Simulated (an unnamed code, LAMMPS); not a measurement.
# Amorphous 32Ga2O3-68GeO2 (mol %) (69 atoms): where an added charge goes, part 2 of 5

Does an extra electron or hole in amorphous 32Ga2O3-68GeO2 (mol %) (69 atoms) stay spread out, or do the atoms trap it?

unnamed code; Kohn-Sham DFT, PBE, PAW (set soft_1), plane waves.

The cell: 12 Ga, 13 Ge and 44 O. The quench rate of 20 K/ps is orders of magnitude faster than experiment. The starting topology of bonds comes from the classical model. The Brillouin zone is sampled at Γ only, in a cell whose shortest periodic width is 10 Å.

So far. Step 2 (Single point at the start): The r.m.s. force at the start is 0.89 eV/Å.

## 3. Relaxation

With the cell held, the atoms are moved downhill towards a nearby minimum.

input.yaml

```yaml
crystal:
  lattice:
    - [10.1438, 0.0, 0.0]
    - [0.0, 10.1438, 0.0]
    - [0.0, 0.0, 10.1438]
  atoms:
    [... the 69 atom lines of step 2 ...]
kpoints:
  mp_grid: { grid: [1, 1, 1] }
hamiltonian:
  xc: pbe
  pseudopotentials: { kind: paw, paw: { folder: soft_1 } }
scf:
  occupations: { method: fermi_dirac, width: 0.05 }
output:
  forces: true
relax:
  f_tol: 0.05
  max_steps: 120
```

On the command line:

```console
dft run input.yaml --threads 4 --pin off --max-ram 8192MiB --backend cpu --events-out ev --progress --plain --runs-dir out
```

Numbers of over 12 decimals in the logs are rounded to 6 here.

The program printed:

```text
[...]
Crystal: 69 atoms, lattice volume = 1043.763 Å³
Basis set: ecut = 420 eV, 20341 PW (Γ), exchange–correlation on 144×144×144 points (8 copies of the dense FFT grid, shifted against one another)
Bands: 370, of which v1, the nominal top of the filled ones, is band 301 counted from 1 (300 counted from 0)
Symmetry: 1 space group operations
[...]
k-points: 1
[...]
SCF iter   1: F=—  HF=-126212.473341 eV  |F-HF|=—  |Δ(HF+E_count)|=         —  Δρ=1.01e-1  dr2=6.88e1  ethr=3.10e-3  ⟨swp⟩=5.0  Hψ=1441  notcnv=0  defer=33
[...]
SCF iter   9: F=—  HF=-126191.095159 eV  |F-HF|=—  |Δ(HF+E_count)|=   1.84e-4  Δρ=6.97e-5  dr2=8.20e-5  ethr=1.51e-7  ⟨swp⟩=2.0  Hψ=509  notcnv=0  defer=63
SCF iter  10: F=-126191.095088 eV  HF=-126191.095115 eV  |F-HF|=2.73e-5  |Δ(HF+E_count)|=   4.38e-5  Δρ=3.96e-5  dr2=1.92e-5  ethr=1.04e-8  ⟨swp⟩=4.0  Hψ=1071  notcnv=0
SCF 1 converged in 10 iterations: F = -126191.095088 eV  dr2 = 1.92e-5
[...]
relax step   1: F+E_penalty+E_count = -126191.09508796 eV  Δ(F+E_penalty+E_count) = +0.000e0 eV  max|allowed force component| = 2.558e0 eV/Å  Δτ_max = 0.0000 Å  (10 SCF iters, dr2 threshold 6.25e-5 eV, accepted)
[...]
relax step   2: F+E_penalty+E_count = -126194.07952093 eV  Δ(F+E_penalty+E_count) = -2.984e0 eV  max|allowed force component| = 1.202e0 eV/Å  Δτ_max = 0.1369 Å  (7 SCF iters, dr2 threshold 1.00e-4 eV, accepted)
[...]
relax step   3: F+E_penalty+E_count = -126195.33100838 eV  Δ(F+E_penalty+E_count) = -1.251e0 eV  max|allowed force component| = 5.854e-1 eV/Å  Δτ_max = 0.1596 Å  (7 SCF iters, dr2 threshold 9.03e-5 eV, accepted)
relax step   4: F+E_penalty+E_count = -126195.80247165 eV  Δ(F+E_penalty+E_count) = -4.715e-1 eV  max|allowed force component| = 4.731e-1 eV/Å  Δτ_max = 0.2000 Å  (8 SCF iters, dr2 threshold 7.57e-5 eV, accepted)
relax step   5: F+E_penalty+E_count = -126195.93717544 eV  Δ(F+E_penalty+E_count) = -1.347e-1 eV  max|allowed force component| = 3.587e-1 eV/Å  Δτ_max = 0.1206 Å  (7 SCF iters, dr2 threshold 5.30e-5 eV, accepted)
relax step   6: F+E_penalty+E_count = -126196.17095772 eV  Δ(F+E_penalty+E_count) = -2.338e-1 eV  max|allowed force component| = 2.616e-1 eV/Å  Δτ_max = 0.2000 Å  (8 SCF iters, dr2 threshold 7.40e-5 eV, accepted)
relax step   7: F+E_penalty+E_count = -126196.22039337 eV  Δ(F+E_penalty+E_count) = -4.944e-2 eV  max|allowed force component| = 3.678e-1 eV/Å  Δτ_max = 0.1647 Å  (7 SCF iters, dr2 threshold 3.64e-5 eV, accepted)
relax step   8: F+E_penalty+E_count = -126196.27269966 eV  Δ(F+E_penalty+E_count) = -5.231e-2 eV  max|allowed force component| = 5.783e-1 eV/Å  Δτ_max = 0.2000 Å  (8 SCF iters, dr2 threshold 7.20e-5 eV, accepted)
relax step   9: F+E_penalty+E_count = -126196.27204374 eV  Δ(F+E_penalty+E_count) = +6.559e-4 eV  max|allowed force component| = 3.532e-1 eV/Å  Δτ_max = 0.1633 Å  (7 SCF iters, dr2 threshold 1.00e-4 eV, rejected (line search))
relax step  10: F+E_penalty+E_count = -126196.34398227 eV  Δ(F+E_penalty+E_count) = -7.128e-2 eV  max|allowed force component| = 9.386e-2 eV/Å  Δτ_max = 0.0816 Å  (10 SCF iters, accepted)
relax step  11: F+E_penalty+E_count = -126196.35200369 eV  Δ(F+E_penalty+E_count) = -8.021e-3 eV  max|allowed force component| = 1.170e-1 eV/Å  Δτ_max = 0.1000 Å  (9 SCF iters, accepted)
relax step  12: F+E_penalty+E_count = -126196.36419582 eV  Δ(F+E_penalty+E_count) = -1.219e-2 eV  max|allowed force component| = 6.626e-2 eV/Å  Δτ_max = 0.1500 Å  (10 SCF iters, accepted)
relax step  13: F+E_penalty+E_count = -126196.37584340 eV  Δ(F+E_penalty+E_count) = -1.165e-2 eV  max|allowed force component| = 1.887e-1 eV/Å  Δτ_max = 0.1950 Å  (10 SCF iters, accepted)
relax step  14: F+E_penalty+E_count = -126196.38602582 eV  Δ(F+E_penalty+E_count) = -1.018e-2 eV  max|allowed force component| = 3.280e-1 eV/Å  Δτ_max = 0.1947 Å  (7 SCF iters, dr2 threshold 1.14e-5 eV, accepted)
relax step  15: F+E_penalty+E_count = -126196.40211280 eV  Δ(F+E_penalty+E_count) = -1.609e-2 eV  max|allowed force component| = 2.859e-1 eV/Å  Δτ_max = 0.0820 Å  (6 SCF iters, dr2 threshold 1.00e-4 eV, accepted)
relax step  16: F+E_penalty+E_count = -126196.45838487 eV  Δ(F+E_penalty+E_count) = -5.627e-2 eV  max|allowed force component| = 4.145e-1 eV/Å  Δτ_max = 0.2000 Å  (6 SCF iters, dr2 threshold 6.21e-5 eV, accepted)
relax step  17: F+E_penalty+E_count = -126196.53253310 eV  Δ(F+E_penalty+E_count) = -7.415e-2 eV  max|allowed force component| = 5.189e-1 eV/Å  Δτ_max = 0.1948 Å  (6 SCF iters, dr2 threshold 1.00e-4 eV, accepted)
relax step  18: F+E_penalty+E_count = -126196.67079226 eV  Δ(F+E_penalty+E_count) = -1.383e-1 eV  max|allowed force component| = 7.185e-1 eV/Å  Δτ_max = 0.1999 Å  (6 SCF iters, dr2 threshold 1.00e-4 eV, accepted)
relax step  19: F+E_penalty+E_count = -126196.80533606 eV  Δ(F+E_penalty+E_count) = -1.345e-1 eV  max|allowed force component| = 3.810e-1 eV/Å  Δτ_max = 0.1920 Å  (6 SCF iters, dr2 threshold 1.00e-4 eV, accepted)
relax step  20: F+E_penalty+E_count = -126196.93132120 eV  Δ(F+E_penalty+E_count) = -1.260e-1 eV  max|allowed force component| = 2.794e-1 eV/Å  Δτ_max = 0.2000 Å  (8 SCF iters, dr2 threshold 4.08e-5 eV, accepted)
relax step  21: F+E_penalty+E_count = -126196.94410781 eV  Δ(F+E_penalty+E_count) = -1.279e-2 eV  max|allowed force component| = 4.630e-1 eV/Å  Δτ_max = 0.0485 Å  (6 SCF iters, dr2 threshold 2.19e-5 eV, accepted)
relax step  22: F+E_penalty+E_count = -126197.03214333 eV  Δ(F+E_penalty+E_count) = -8.804e-2 eV  max|allowed force component| = 2.377e-1 eV/Å  Δτ_max = 0.2000 Å  (7 SCF iters, dr2 threshold 1.00e-4 eV, accepted)
relax step  23: F+E_penalty+E_count = -126197.14475323 eV  Δ(F+E_penalty+E_count) = -1.126e-1 eV  max|allowed force component| = 2.664e-1 eV/Å  Δτ_max = 0.2000 Å  (8 SCF iters, dr2 threshold 1.49e-5 eV, accepted)
relax step  24: F+E_penalty+E_count = -126197.08048309 eV  Δ(F+E_penalty+E_count) = +6.427e-2 eV  max|allowed force component| = 1.021e0 eV/Å  Δτ_max = 0.1919 Å  (8 SCF iters, dr2 threshold 1.87e-5 eV, rejected (line search))
relax step  25: F+E_penalty+E_count = -126197.23906573 eV  Δ(F+E_penalty+E_count) = -9.431e-2 eV  max|allowed force component| = 1.054e-1 eV/Å  Δτ_max = 0.0960 Å  (10 SCF iters, accepted)
relax step  26: F+E_penalty+E_count = -126197.30550843 eV  Δ(F+E_penalty+E_count) = -6.644e-2 eV  max|allowed force component| = 9.708e-2 eV/Å  Δτ_max = 0.1000 Å  (10 SCF iters, accepted)
relax step  27: F+E_penalty+E_count = -126197.34974249 eV  Δ(F+E_penalty+E_count) = -4.423e-2 eV  max|allowed force component| = 2.653e-1 eV/Å  Δτ_max = 0.1427 Å  (11 SCF iters, accepted)
relax step  28: F+E_penalty+E_count = -126197.35751895 eV  Δ(F+E_penalty+E_count) = -7.776e-3 eV  max|allowed force component| = 2.120e-1 eV/Å  Δτ_max = 0.1030 Å  (6 SCF iters, dr2 threshold 5.97e-5 eV, accepted)
relax step  29: F+E_penalty+E_count = -126197.40543854 eV  Δ(F+E_penalty+E_count) = -4.792e-2 eV  max|allowed force component| = 3.475e-1 eV/Å  Δτ_max = 0.2000 Å  (8 SCF iters, dr2 threshold 2.87e-5 eV, accepted)
relax step  30: F+E_penalty+E_count = -126197.44687276 eV  Δ(F+E_penalty+E_count) = -4.143e-2 eV  max|allowed force component| = 2.024e-1 eV/Å  Δτ_max = 0.1061 Å  (7 SCF iters, dr2 threshold 7.71e-5 eV, accepted)
relax step  31: F+E_penalty+E_count = -126197.51556362 eV  Δ(F+E_penalty+E_count) = -6.869e-2 eV  max|allowed force component| = 2.606e-1 eV/Å  Δτ_max = 0.1942 Å  (8 SCF iters, dr2 threshold 1.39e-5 eV, accepted)
relax step  32: F+E_penalty+E_count = -126197.61898001 eV  Δ(F+E_penalty+E_count) = -1.034e-1 eV  max|allowed force component| = 3.129e-1 eV/Å  Δτ_max = 0.2000 Å  (8 SCF iters, dr2 threshold 2.31e-5 eV, accepted)
relax step  33: F+E_penalty+E_count = -126197.65445609 eV  Δ(F+E_penalty+E_count) = -3.548e-2 eV  max|allowed force component| = 2.086e-1 eV/Å  Δτ_max = 0.1935 Å  (7 SCF iters, dr2 threshold 9.79e-5 eV, accepted)
relax step  34: F+E_penalty+E_count = -126197.69996357 eV  Δ(F+E_penalty+E_count) = -4.551e-2 eV  max|allowed force component| = 1.445e-1 eV/Å  Δτ_max = 0.2000 Å  (8 SCF iters, dr2 threshold 1.93e-5 eV, accepted)
relax step  35: F+E_penalty+E_count = -126197.71682171 eV  Δ(F+E_penalty+E_count) = -1.686e-2 eV  max|allowed force component| = 1.703e-1 eV/Å  Δτ_max = 0.0310 Å  (6 SCF iters, dr2 threshold 9.28e-6 eV, accepted)
relax step  36: F+E_penalty+E_count = -126197.72733974 eV  Δ(F+E_penalty+E_count) = -1.052e-2 eV  max|allowed force component| = 3.142e-1 eV/Å  Δτ_max = 0.2000 Å  (8 SCF iters, dr2 threshold 1.39e-5 eV, accepted)
relax step  37: F+E_penalty+E_count = -126197.74066437 eV  Δ(F+E_penalty+E_count) = -1.332e-2 eV  max|allowed force component| = 1.093e-1 eV/Å  Δτ_max = 0.0676 Å  (6 SCF iters, dr2 threshold 9.87e-5 eV, accepted)
relax step  38: F+E_penalty+E_count = -126197.72546588 eV  Δ(F+E_penalty+E_count) = +1.520e-2 eV  max|allowed force component| = 2.156e-1 eV/Å  Δτ_max = 0.1446 Å  (10 SCF iters, rejected (line search))
[...]
relax step  39: F+E_penalty+E_count = -126197.74483394 eV  Δ(F+E_penalty+E_count) = -4.170e-3 eV  max|allowed force component| = 4.329e-2 eV/Å  Δτ_max = 0.0384 Å  (10 SCF iters, accepted)
SCF converged after 10 iterations
Free energy (F): -126197.744834 eV
[...]
Internal energy: -126197.744834 eV  (E = F + TS)
E sigma→0 (E₀):  -126197.744834 eV
Entropy (-TS):   -0.000000 eV (-0.000 meV/atom)
Fermi energy:    4.509003 eV
[...]
Σ components = -126197.744834   (vs F -126197.744834, Δ=0.00e0)
--- Forces (eV/Å), atoms counted from 1 ---
  atom   1  Ga     0.00117173     0.00203331    -0.00165736
  atom   2  Ga    -0.00999000    -0.00477627     0.02781416
  atom   3  Ga    -0.00931888     0.00291736     0.00991235
  atom   4  Ga     0.00020591    -0.00061994     0.00430111
[...]
atom  69  O      0.00236861     0.00012472    -0.00255603
  max |Σ_I F_I| component: 4.73e-5 eV/Å
--- Relaxed structure (39 steps of the walk, 36 accepted, 0 SCFs on fresh bases) ---
  F+E_penalty+E_count = -126197.74483394 eV   max|allowed force component| = 4.329e-2 eV/Å
  atoms:
    - { symbol: Ga, position: [0.343572, 0.100917, 0.427859] }
    - { symbol: Ga, position: [0.347596, 0.684097, 0.338732] }
    - { symbol: Ga, position: [0.634402, 0.907889, 0.388623] }
    - { symbol: Ga, position: [0.517850, 0.786842, 0.624306] }
[...]
- { symbol: O, position: [0.973961, 0.152189, 0.832920] }
```

The job ended after 6.8 min (4 threads of Arm Neoverse V1, shared host; peak memory 1.4 GiB; 26 min of CPU time).

The relaxation converged after 39 steps, 6.65 eV below its start, with a largest force component of 0.043 eV/Å.

(Continued in part 3 of 5.)

[Logs are printed without paths, hosts, clocks, repeated set-up lines and the standing remarks that a program may print on its own settings, such as how far it seeks lower states.]

[Hosts, paths, dates, database ids (printed as entryN), source tags and the programs' standing remarks are cut or masked in the printed files.]
